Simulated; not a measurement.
# A ladder of settings on Zr2CO2 MXene, 4 layers (80 atoms), part 2 of 2

One fixed geometry of Zr2CO2 MXene, 4 layers (80 atoms) is solved on a ladder of settings. A setting counts as converged where the r.m.s. difference of forces stays under 1 % of the r.m.s. force.

Kohn-Sham DFT, PBE+D3(BJ), PAW (set soft_2), plane waves.

The cell: 16 C, 32 Zr and 32 O. The cell is under 6 Å thick along two periodic directions.

So far. Step 3 (Dispersion D4): Forces differ from the reference by 20 meV/Å r.m.s., 4.7 % of their size. Step 4 (Functional BLYP+D3(BJ)): Forces differ from the reference by 97 meV/Å r.m.s., 23 % of their size; the gap by +0.058 eV.

## 5. Γ point alone

Γ alone is the cheapest sampling; it is sound only if the cell is large enough.

This step: Kohn-Sham DFT, PBE+D3(BJ), PAW (set soft_2), plane waves.

File input.yaml:

```yaml
crystal:
  lattice:
    - [6.7524, 0.0, 0.0]
    - [-3.3762, 5.84775, 0.0]
    - [0.0, 0.0, 40.78]
  atoms:
    [... the 80 atom lines of step 2 ...]
kpoints:
  mp_grid: { grid: [1, 1, 1] }
hamiltonian:
  xc: pbe
  dispersion: d3bj
scf:
  occupations: { method: fermi_dirac, width: 0.025 }
output:
  forces: true
  populations: true
  dos:
    method: { smearing: { sigma: 0.08 } }
    de: 0.1
    projected:
      site_lists:
        C: [C]
        O: [O]
        Zr: [Zr]
        layer_1: [0, 1, 2, 3, 4, 5, 6, 7, 8, 9, 10, 11, 12, 13, 14, 15, 16, 17, 18, 19]
        layer_2: [20, 21, 22, 23, 24, 25, 26, 27, 28, 29, 30, 31, 32, 33, 34, 35, 36, 37, 38, 39]
        layer_3: [40, 41, 42, 43, 44, 45, 46, 47, 48, 49, 50, 51, 52, 53, 54, 55, 56, 57, 58, 59]
        layer_4: [60, 61, 62, 63, 64, 65, 66, 67, 68, 69, 70, 71, 72, 73, 74, 75, 76, 77, 78, 79]
  eigenvalues: true
```

Started as:

```sh
$ dft run input.yaml --threads 4 --pin off --max-ram 8192MiB --backend cpu --events-out ev --progress --plain --runs-dir out
```

Numbers of over 12 decimals in the logs are rounded to 6 here.

What it wrote:

```text
[...]
Crystal: 80 atoms, lattice volume = 1610.253 Å³
Basis set: ecut = 420 eV, 31517 PW (Γ), exchange–correlation on 96×96×576 points (8 copies of the dense FFT grid, shifted against one another)
Bands: 400, of which v1, the nominal top of the filled ones, is band 320 counted from 1 (319 counted from 0)
Symmetry: 1 space group operations
[...]
k-points: 1
[...]
SCF iter   1: F=—  HF=-156155.116057 eV  |F-HF|=—  |Δ(HF+E_count)|=         —  Δρ=1.74e-2  dr2=8.23e0  ethr=1.77e-3  ⟨swp⟩=7.0  Hψ=1628  notcnv=0  defer=16
[...]
SCF iter  12: F=-156153.334113 eV  HF=-156153.334113 eV  |F-HF|=4.26e-8  |Δ(HF+E_count)|=   7.44e-8  Δρ=1.54e-6  dr2=9.64e-8  ethr=1.56e-11  ⟨swp⟩=12.0  Hψ=2098  notcnv=0
SCF 1 converged in 12 iterations: F = -156153.334113 eV  dr2 = 9.64e-8
[...]
SCF converged after 12 iterations
Free energy (F): -156153.334113 eV
[...]
Internal energy: -156153.333972 eV  (E = F + TS)
E sigma→0 (E₀):  -156153.334042 eV
Entropy (-TS):   -0.000141 eV (-0.002 meV/atom)
Fermi energy:    6.568590 eV
[...]
--- Forces (eV/Å), atoms counted from 1 ---
  atom   1  C     -0.01564646    -0.16016225    -0.17790270
  atom   2  Zr     0.10892719     0.13578918     0.40000980
  atom   3  Zr    -0.16801453     0.27411328    -0.15544868
  atom   4  O     -0.00064994     0.09869275    -0.35275543
  atom   5  O     -0.09251309    -0.24089268     0.47995965
  atom   6  C     -0.20703749    -0.19454559    -0.18949277
  atom   7  Zr    -0.09023997     0.03052490     0.53857705
  atom   8  Zr     0.13615302    -0.11278551    -0.03161205
  atom   9  O      0.07982531    -0.06145974    -0.37717464
  atom  10  O      0.13474278    -0.04280900     0.36408778
  atom  11  C      0.25120284     0.37052050    -0.25679349
  atom  12  Zr    -0.14060423     0.11815588     0.55598823
  atom  13  Zr    -0.08008346     0.09825172    -0.26660414
  atom  14  O     -0.02702354    -0.06905022    -0.49082827
[...]
atom  79  O     -0.06187353    -0.10177540    -0.39703683
  atom  80  O      0.12783951    -0.05555637     0.59365103
  max |Σ_I F_I| component: 2.31e-4 eV/Å
--- Band table (eV) ---
[...]
--- Löwdin populations: 80 sites ---
  site symbol       q [e]
     0      C      5.1104
     1     Zr     10.6144
     2     Zr     10.6166
[...]
79      O      6.7188
  spilling = 0.005419 (of n_electrons = 640.000000)
```

It took 24 s on 4 threads of Arm Neoverse V2, shared host; peak memory 2.1 GiB.

Forces differ from the reference by 177 meV/Å r.m.s., 42 % of their size, far over a tolerance of 1 %; the energy by +224 meV/atom and the gap by -0.28 eV. The setting is coarser than the default on purpose.

## 6. Cutoff 300 eV

A lower cutoff means fewer plane waves; the question is what that does to the forces. It goes from 420 to 300 eV.

input.yaml, as its differences from that of step 5:

```diff
@@ -8,3 +8,3 @@
 kpoints:
-  mp_grid: { grid: [1, 1, 1] }
+  mp_grid: { grid: [2, 2, 1] }
 hamiltonian:
@@ -30 +30,3 @@
   eigenvalues: true
+basis:
+  ecutwfc: "300 eV"
```

What it wrote:

```text
Warning: basis.ecutwfc = 300 eV is below the records' recommended 420 eV, and the density's cutoff is lower with it unless basis.ecutrho_ratio is high enough to keep the records' density cutoff: compare with a run at a higher cutoff
[...]
Crystal: 80 atoms, lattice volume = 1610.253 Å³
Basis set: ecut = 300 eV, 19087 PW (Γ), exchange–correlation on 80×80×480 points (8 copies of the dense FFT grid, shifted against one another)
Bands: 400, of which v1, the nominal top of the filled ones, is band 320 counted from 1 (319 counted from 0)
Symmetry: 1 space group operations
[...]
k-points: 4
[...]
SCF iter   1: F=—  HF=-156153.349085 eV  |F-HF|=—  |Δ(HF+E_count)|=         —  Δρ=1.36e-2  dr2=1.53e0  ethr=1.77e-3  ⟨swp⟩=5.2  Hψ=5963  notcnv=0  defer=156
[...]
SCF iter  12: F=-156153.296985 eV  HF=-156153.296985 eV  |F-HF|=8.26e-8  |Δ(HF+E_count)|=   6.84e-9  Δρ=2.14e-6  dr2=9.86e-8  ethr=1.56e-11  ⟨swp⟩=4.2  Hψ=4148  notcnv=0
SCF 1 converged in 12 iterations: F = -156153.296985 eV  dr2 = 9.86e-8
[...]
SCF converged after 12 iterations
Free energy (F): -156153.296985 eV
[...]
Internal energy: -156153.296985 eV  (E = F + TS)
E sigma→0 (E₀):  -156153.296985 eV
Entropy (-TS):   -0.000000 eV (-0.000 meV/atom)
Fermi energy:    6.412066 eV
[...]
--- Forces (eV/Å), atoms counted from 1 ---
  atom   1  C     -0.24376195    -0.04345261    -0.20404793
  atom   2  Zr     0.15429432     0.03388349     0.76579927
  atom   3  Zr    -0.10755826     0.35462213    -0.61595908
  atom   4  O     -0.04019010     0.09299666    -0.39635439
  atom   5  O     -0.12677027    -0.20786250     0.52787844
  atom   6  C     -0.23811846    -0.15255880    -0.19876206
  atom   7  Zr     0.07707408    -0.06517624     1.07649315
  atom   8  Zr     0.20192199    -0.06294931    -0.46573850
  atom   9  O     -0.00747084    -0.01595424    -0.42914251
  atom  10  O      0.14583999    -0.05437830     0.51130700
  atom  11  C      0.12136122     0.38318497    -0.27759082
  atom  12  Zr    -0.09037879     0.03778400     0.96764755
  atom  13  Zr     0.06003213     0.02184540    -0.55397306
  atom  14  O     -0.02261205    -0.04581534    -0.51812459
[...]
atom  79  O     -0.07319304    -0.12356300    -0.48079376
  atom  80  O      0.07158500    -0.00039353     0.63077173
  max |Σ_I F_I| component: 3.37e-4 eV/Å
--- Band table (eV) ---
[...]
--- Löwdin populations: 80 sites ---
  site symbol       q [e]
     0      C      4.9254
     1     Zr     10.7963
     2     Zr     10.7989
[...]
79      O      6.6617
  spilling = 0.003814 (of n_electrons = 640.000000)
```

Elapsed: 76 s, on 4 threads; peak memory 6.2 GiB.

The program notes that the cutoff lies under the one recommended for these potentials.

Forces differ from the reference by 29 meV/Å r.m.s., 7.0 % of their size, far over a tolerance of 1 %; the energy by +225 meV/atom and the gap by +0.0062 eV. The setting is coarser than the default on purpose.

## 7. Cost against change

Each row is set against the plane-wave reference (Kohn-Sham DFT, PBE+D3(BJ), PAW (set soft_2), plane waves; r.m.s. force component 0.417 eV/Å). Energies are set beside the reference only for runs with its functional, potentials and electron count. Times are for 4 threads of Arm Neoverse V2, shared host. The reference's time includes Bader charges, ELF and grids, which some other runs skip.

| run | Δ force, r.m.s. (meV/Å) | share of r.m.s. force (%) | Δ energy (meV/atom) | Δ gap (eV) | cycles | time | host memory (GiB) |
| --- | --- | --- | --- | --- | --- | --- | --- |
| reference | - | - | - | - | 12 | 4.7 min | 6.6 |
| dispersion D4 | 19.8 | 4.74 | - | 0 | 12 | 2.1 min | 6.6 |
| functional BLYP+D3(BJ) | 97.2 | 23.3 | - | 0.0581 | 12 | 2 min | 6.5 |
| Γ point alone | 177 | 42.4 | 224 | -0.280 | 12 | 24 s | 2.1 |
| cutoff 300 eV | 29.4 | 7.05 | 225 | 0.0062 | 12 | 76 s | 6.2 |

## 8. The reference in detail

With the settings judged, the reference run is read for its physics.

Length of the force by element:

| element | coordination | atoms | mean length of the force (eV/Å) | spread | least | most |
| --- | --- | --- | --- | --- | --- | --- |
| C | all | 16 | 0.212 | 0.109 | 0.0621 | 0.479 |
| O | all | 32 | 0.627 | 0.117 | 0.387 | 0.837 |
| Zr | all | 32 | 0.900 | 0.248 | 0.481 | 1.35 |

Löwdin charges by element (they lack the spilled electrons, 0.033 e an atom on average):

| element | coordination | atoms | mean charge (e) | spread | least | most |
| --- | --- | --- | --- | --- | --- | --- |
| C | all | 16 | -0.926 | 0.001 | -0.927 | -0.924 |
| O | all | 32 | -0.653 | 0.0032 | -0.66 | -0.645 |
| Zr | all | 32 | 1.20 | 0.0044 | 1.19 | 1.21 |

By region:

| region | atoms | mean length of the force (eV/Å) |
| --- | --- | --- |
| layer 1 | 20 | 0.614 |
| layer 2 | 20 | 0.551 |
| layer 3 | 20 | 0.802 |
| layer 4 | 20 | 0.646 |

Bader charges by element:

| element | coordination | atoms | mean Bader charge (e) | spread | least | most |
| --- | --- | --- | --- | --- | --- | --- |
| C | all | 16 | -2.01 | 0.0035 | -2.01 | -2.00 |
| O | all | 32 | -1.27 | 0.0022 | -1.28 | -1.27 |
| Zr | all | 32 | 2.27 | 0.0043 | 2.27 | 2.28 |

States in the cell by windows of 1 eV, zero at the Fermi level; the larger projections on atomic orbitals stand beside the total:

| from (eV) | to (eV) | total | Zr d | O p | layer 4 | layer 3 | layer 1 | layer 2 |
| --- | --- | --- | --- | --- | --- | --- | --- | --- |
| -14 | -11 | 0.0 | 0.0 | 0.0 | 0.0 | 0.0 | 0.0 | 0.0 |
| -11 | -10 | 0.6 | 0.0 | 0.0 | 0.3 | 0.3 | 0.0 | 0.0 |
| -10 | -9 | 31.4 | 6.7 | 0.4 | 7.7 | 7.6 | 7.9 | 8.0 |
| -9 | -6 | 0.0 | 0.0 | 0.0 | 0.0 | 0.0 | 0.0 | 0.0 |
| -6 | -5 | 28.5 | 8.1 | 15.5 | 8.0 | 7.5 | 6.5 | 6.4 |
| -5 | -4 | 122.4 | 28.3 | 82.3 | 30.2 | 30.6 | 30.5 | 30.5 |
| -4 | -3 | 42.8 | 5.0 | 31.9 | 10.2 | 10.2 | 10.9 | 10.9 |
| -3 | -2 | 46.1 | 13.0 | 12.1 | 12.0 | 11.8 | 11.2 | 10.5 |
| -2 | -1 | 44.2 | 9.7 | 10.9 | 10.0 | 10.3 | 11.2 | 12.1 |
| -1 | 0 | 4.0 | 0.5 | 1.1 | 1.0 | 1.0 | 1.0 | 1.0 |
| 0 | 1 | 16.6 | 11.9 | 3.7 | 4.4 | 4.3 | 4.1 | 3.4 |
| 1 | 2 | 19.4 | 15.8 | 2.1 | 4.4 | 4.5 | 4.6 | 5.4 |
| 2 | 3 | 50.8 | 41.6 | 3.3 | 13.7 | 12.6 | 12.5 | 11.2 |

The curve was stored every 0.10 eV, coarse against its broadening of 0.08 eV, so these counts are rough.

Between -26 and -14 eV lie 64 more states.

The stored curve holds about 384 of the 640 electrons; the rest, give or take the few that broadening carries across the Fermi level, lie in deeper levels below its range.

The levels nearest the highest filled one (over half full), pooled over k-points and spins:

| level less the highest filled one (eV) | occupation |
| --- | --- |
| -0.187 | 2 |
| -0.167 | 2 |
| -0.0986 | 2 |
| -0.0765 | 2 |
| -0.0181 | 2 |
| 0 | 2 |
| 0.745 | 0 |
| 0.783 | 0 |
| 0.796 | 0 |
| 0.881 | 0 |
| 0.905 | 0 |
| 0.918 | 0 |

Planar average of the electrostatic potential energy along the normal, with the Fermi level as zero, after a running mean with a triangular window 4 Å wide at its base:

| height (Å) | potential energy (eV) |
| --- | --- |
| 0.0 | 5.04 |
| 1.1 | 5.05 |
| 2.3 | 5.05 |
| 3.5 | 5.06 |
| 4.7 | 4.85 |
| 5.8 | 1.84 |
| 6.9 | -5.66 |
| 8.1 | -10.01 |
| 9.3 | -9.27 |
| 10.5 | -10.00 |
| 11.6 | -5.91 |
| 12.7 | 0.43 |
| 13.9 | -2.31 |
| 15.2 | -9.40 |
| 16.3 | -9.31 |
| 17.4 | -9.54 |
| 18.5 | -8.63 |
| 19.7 | -1.93 |
| 21.0 | -1.09 |
| 22.1 | -7.93 |
| 23.2 | -9.94 |
| 24.4 | -9.52 |
| 25.5 | -9.83 |
| 26.8 | -3.26 |
| 27.9 | 0.67 |
| 29.0 | -5.00 |
| 30.2 | -9.97 |
| 31.3 | -9.40 |
| 32.6 | -10.11 |
| 33.7 | -6.62 |
| 34.8 | 1.03 |
| 36.0 | 4.65 |
| 37.1 | 5.00 |
| 38.4 | 5.02 |
| 39.5 | 5.03 |
| 40.6 | 5.04 |

ELF in the ca plane at fractional y = 0.164, with atoms of Zr and O within 0.2 Å of it. It is the smooth field of the valence electrons, not physical close to the nuclei.

Values, 10 rows by 16 columns, each cell a mean:
```
0.00 0.00 0.00 0.00 0.01 0.06 0.25 0.61 0.30 0.20 0.47 0.71 0.13 0.10 0.55 0.43
0.00 0.00 0.00 0.00 0.00 0.01 0.48 0.51 0.31 0.15 0.66 0.70 0.24 0.13 0.57 0.55
0.00 0.00 0.00 0.00 0.01 0.06 0.28 0.65 0.29 0.19 0.50 0.72 0.14 0.10 0.56 0.43
0.00 0.00 0.00 0.00 0.02 0.25 0.42 0.17 0.57 0.32 0.18 0.18 0.05 0.42 0.25 0.37
0.00 0.00 0.00 0.00 0.02 0.26 0.45 0.17 0.59 0.32 0.16 0.15 0.05 0.45 0.25 0.38
0.00 0.00 0.00 0.00 0.01 0.06 0.25 0.62 0.30 0.20 0.49 0.72 0.13 0.10 0.55 0.43
0.00 0.00 0.00 0.00 0.00 0.01 0.46 0.51 0.32 0.14 0.66 0.70 0.24 0.13 0.58 0.56
0.00 0.00 0.00 0.00 0.01 0.06 0.27 0.64 0.30 0.20 0.49 0.72 0.13 0.10 0.55 0.43
0.00 0.00 0.00 0.00 0.02 0.25 0.42 0.17 0.59 0.34 0.18 0.17 0.04 0.42 0.25 0.36
0.00 0.00 0.00 0.00 0.02 0.26 0.44 0.17 0.60 0.33 0.16 0.14 0.04 0.43 0.24 0.38
```
Columns run along c (16.0 Å, from fractional 0.02 to 0.41 of the cell), rows up along a (6.8 Å). Atoms in or near the plane, at fractional coordinates: Zr at (0.19, 0.33), O at (0.28, 0.34), Zr at (0.19, 0.83), O at (0.28, 0.83), Zr at (0.38, 0.34), Zr at (0.38, 0.84).

Electrostatic potential energy in the ca plane at fractional y = 0.164, with atoms of Zr and O within 0.2 Å of it. With pseudopotentials it is smooth inside the atoms' cores, unlike the true potential.

Ten even steps from '0' (-57 eV) to '9' (11 eV), each cell a mean:
```
99999999999999875568999888889999998764578999
99999999999998740036899998547999998510158999
99999999999998610005899996214999997300037999
99999999999998620016899997325999997400047999
99999999999999752247899998778999998642368999
99999999999999887778999888899999999877789998
99999999999999998899998777899999999998999988
99999999999999999999998777899999999999999988
99999999999999988889998878899999999988889998
99999999999999875568999888889999998764578999
99999999999998740026899998547999998510158999
99999999999998610005899996214999997300037999
99999999999998620015899997325999997400047999
99999999999999853247899998778999998742368999
99999999999999887788999888899999999877789998
99999999999999998899998877899999999998999988
99999999999999999999998777899999999999999988
99999999999999988889998878899999999988899998
```
Columns run along c (16.0 Å, from fractional 0.05 to 0.44 of the cell; values clipped at the 3rd and 97th percentile), rows up along a (6.8 Å). Atoms in or near the plane, at fractional coordinates: Zr at (0.19, 0.33), O at (0.28, 0.34), Zr at (0.19, 0.83), O at (0.28, 0.83), Zr at (0.38, 0.34), Zr at (0.38, 0.84).

Mean Löwdin charges: C -0.93, O -0.65, Zr +1.20 e (they miss 0.41 % of the electrons, so they add up to more than the cell's charge). Mean Bader charges: C -2.01, O -1.27, Zr +2.27 e. The potential stands 5.39 eV above the highest filled level over the upper face and 5.43 eV under the lower one, a reading of the ionisation potential at this level on the run's k-points, but a rough one: there is no dipole correction, and the values are taken inside the vacuum, not at the faces.

## 9. Structure statistics

Bonds and neighbours are counted at the geometry of the runs.

Normalised to the volume that the atoms fill. Pair distribution functions g(r), in bins of 0.2 Å:

| r (Å) | total | O-O | O-Zr | O-C | Zr-Zr | Zr-C | C-C |
| --- | --- | --- | --- | --- | --- | --- | --- |
| 2.10 | 2.88 | 0.00 | 9.00 | 0.00 | 0.00 | 0.00 | 0.00 |
| 2.30 | 2.19 | 0.00 | 0.09 | 0.00 | 0.00 | 13.50 | 0.00 |
| 2.50 | 0.24 | 0.00 | 0.00 | 0.00 | 0.00 | 1.50 | 0.00 |
| 2.70 | 0.00 | 0.00 | 0.00 | 0.00 | 0.00 | 0.00 | 0.00 |
| 2.90 | 0.21 | 0.00 | 0.00 | 1.30 | 0.00 | 0.00 | 0.00 |
| 3.10 | 1.28 | 0.00 | 0.00 | 8.00 | 0.00 | 0.00 | 0.00 |
| 3.30 | 3.55 | 7.95 | 0.00 | 0.00 | 11.00 | 0.00 | 13.10 |
| 3.50 | 0.47 | 2.25 | 0.00 | 0.00 | 0.23 | 0.00 | 1.81 |
| 3.70 | 0.58 | 0.00 | 1.81 | 0.00 | 0.00 | 0.00 | 0.00 |
| 3.90 | 0.31 | 0.00 | 0.98 | 0.00 | 0.00 | 0.00 | 0.00 |
| 4.10 | 1.33 | 0.00 | 1.67 | 0.00 | 0.00 | 4.97 | 0.00 |
| 4.30 | 0.00 | 0.00 | 0.00 | 0.00 | 0.00 | 0.00 | 0.00 |
| 4.50 | 0.66 | 0.00 | 0.00 | 4.14 | 0.00 | 0.00 | 0.00 |
| 4.70 | 0.41 | 0.67 | 0.00 | 0.00 | 1.87 | 0.00 | 0.00 |
| 4.90 | 1.49 | 1.75 | 3.57 | 0.00 | 0.43 | 0.00 | 0.00 |
| 5.10 | 0.99 | 0.67 | 2.36 | 0.00 | 0.82 | 0.00 | 0.00 |
| 5.30 | 2.05 | 0.00 | 3.09 | 0.70 | 0.00 | 5.95 | 0.00 |
| 5.50 | 0.23 | 0.00 | 0.00 | 1.44 | 0.00 | 0.00 | 0.00 |
| 5.70 | 0.85 | 0.00 | 0.00 | 5.33 | 0.00 | 0.00 | 0.00 |
| 5.90 | 1.70 | 4.36 | 0.00 | 0.00 | 4.99 | 0.00 | 4.96 |
| 6.10 | 0.32 | 1.15 | 0.00 | 0.00 | 0.84 | 0.00 | 0.00 |
| 6.30 | 0.34 | 0.00 | 0.00 | 0.53 | 0.00 | 1.58 | 0.00 |
| 6.50 | 0.16 | 0.00 | 0.00 | 1.02 | 0.00 | 0.00 | 0.00 |
| 6.70 | 0.93 | 1.85 | 0.57 | 0.00 | 1.85 | 0.00 | 3.69 |
| 6.90 | 1.52 | 1.77 | 3.23 | 0.00 | 1.27 | 0.00 | 0.00 |
| 7.10 | 1.28 | 0.00 | 1.69 | 0.56 | 0.05 | 4.02 | 0.00 |
| 7.30 | 0.74 | 0.16 | 0.00 | 3.75 | 0.13 | 0.53 | 0.26 |
| 7.50 | 0.88 | 1.31 | 0.55 | 1.22 | 1.75 | 0.00 | 0.52 |

Bonds by pair of elements; cutoffs follow the first minimum of g(r), held within bounds set by covalent radii, and pairs that aren't listed don't count as bonded:

| pair A-B | cutoff (Å) | bonds | mean length (Å) | spread (Å) | shortest (Å) | B about A | A about B |
| --- | --- | --- | --- | --- | --- | --- | --- |
| O-Zr | 2.82 | 96 | 2.16 | 0.015 | 2.12 | 3 | 3 |
| Zr-C | 2.81 | 96 | 2.38 | 0.015 | 2.35 | 3 | 6 |

How many atoms have how many bonded neighbours:

| element | mean | 3 | 6 |
| --- | --- | --- | --- |
| C | 6 | 0 | 16 |
| O | 3 | 32 | 0 |
| Zr | 6 | 0 | 32 |

Bond angles (no mean is given where the spread exceeds 20°):

| angle | count | mean (°) | spread (°) |
| --- | --- | --- | --- |
| C-Zr-O | 288 | - | - |
| Zr-C-Zr | 240 | - | - |
| C-Zr-C | 96 | 90.3 | 0.5 |
| O-Zr-O | 96 | 103 | 0.6 |
| Zr-O-Zr | 96 | 103 | 0.6 |

With the cutoffs above, all C atoms have 6, all O atoms have 3 and all Zr atoms have 6 bonded neighbours.

Local excerpt of 13 atoms (numbers count through the whole input) about C26, picked at random; x, y, z are measured from there.

| atom | x | y | z | distance (Å) | bonds | Löwdin charge (e) | Fx | Fy | Fz (eV/Å) |
| --- | --- | --- | --- | --- | --- | --- | --- | --- | --- |
| C26 | 0.00 | 0.00 | 0.00 | 0.00 | 6 | -0.93 | -0.06 | -0.21 | -0.03 |
| Zr28 | 1.68 | 0.96 | -1.37 | 2.37 | 6 | 1.20 | -0.11 | -0.07 | -0.72 |
| Zr38 | -1.70 | 0.96 | -1.36 | 2.38 | 6 | 1.19 | 0.23 | -0.04 | -0.77 |
| Zr27 | 0.00 | 1.94 | 1.39 | 2.38 | 6 | 1.20 | -0.14 | -0.32 | 0.68 |
| Zr22 | 1.69 | -1.00 | 1.38 | 2.40 | 6 | 1.20 | -0.11 | 0.20 | 0.58 |
| Zr32 | -1.70 | -1.01 | 1.37 | 2.40 | 6 | 1.20 | 0.15 | 0.35 | 0.75 |
| Zr33 | 0.01 | -1.97 | -1.38 | 2.41 | 6 | 1.20 | -0.03 | 0.07 | -0.58 |
| O30 | -0.01 | 1.92 | -2.32 | 3.01 | 3 | -0.66 | 0.05 | 0.16 | 0.74 |
| O29 | 1.68 | 0.97 | 2.30 | 3.01 | 3 | -0.66 | 0.05 | -0.04 | -0.52 |
| O25 | 1.69 | -0.99 | -2.29 | 3.01 | 3 | -0.65 | -0.03 | -0.07 | 0.44 |
| O34 | -0.01 | -1.95 | 2.30 | 3.01 | 3 | -0.65 | -0.03 | -0.14 | -0.47 |
| O39 | -1.69 | 0.97 | 2.31 | 3.02 | 3 | -0.66 | -0.11 | -0.05 | -0.69 |
| O35 | -1.70 | -1.00 | -2.30 | 3.03 | 3 | -0.65 | 0.09 | -0.01 | 0.56 |

The column of bonds counts only the pairs O-Zr within 2.82 Å, Zr-C within 2.81 Å; other neighbours, such as metal atoms beside each other in a compound, aren't counted, and periodic images can show an atom twice.

## 10. What came out

- free energy per atom: -1952.1408 eV/atom
- r.m.s. force component: 0.4174 eV/Å
- gap (highest filled to lowest empty level): 0.7453 eV
- potential in mid-vacuum, over the Fermi level: 5.035 eV
- wall time of the 5 DFT runs: 10 min

No finished run tests a higher cutoff or a denser k-mesh on its own, so convergence there is open. Of the numerical variants, cutoff 300 eV (7.0 %) and Γ point alone (42 %) lie over 1 %. Among the changes of functional, dispersion, potentials or spin set against this reference, functional BLYP+D3(BJ) moves the forces most, by 97 meV/Å r.m.s. (23 %).

Between filled and empty levels lie 0.745 eV on the run's k-points; the mesh holds the band edges only if they fold onto it, so the gap at this level can be narrower or closed, while semilocal functionals tend to narrow gaps against experiment. The potential stands 5.39 eV above the highest filled level over the upper face and 5.43 eV under the lower one, a reading of the ionisation potential at this level on the run's k-points, but a rough one: there is no dipole correction, and the values are taken inside the vacuum, not at the faces. With the cutoffs above, all C atoms have 6, all O atoms have 3 and all Zr atoms have 6 bonded neighbours.

What to keep in mind: The geometry was built by rule and isn't relaxed at this level: its force components are 0.42 eV/Å r.m.s.

[Logs are printed without paths, hosts, clocks, repeated set-up lines and the standing remarks that a program may print on its own settings, such as how far it seeks lower states.]

[Hosts, paths, dates, database ids (printed as entryN), source tags and the programs' standing remarks are cut or masked in the printed files.]
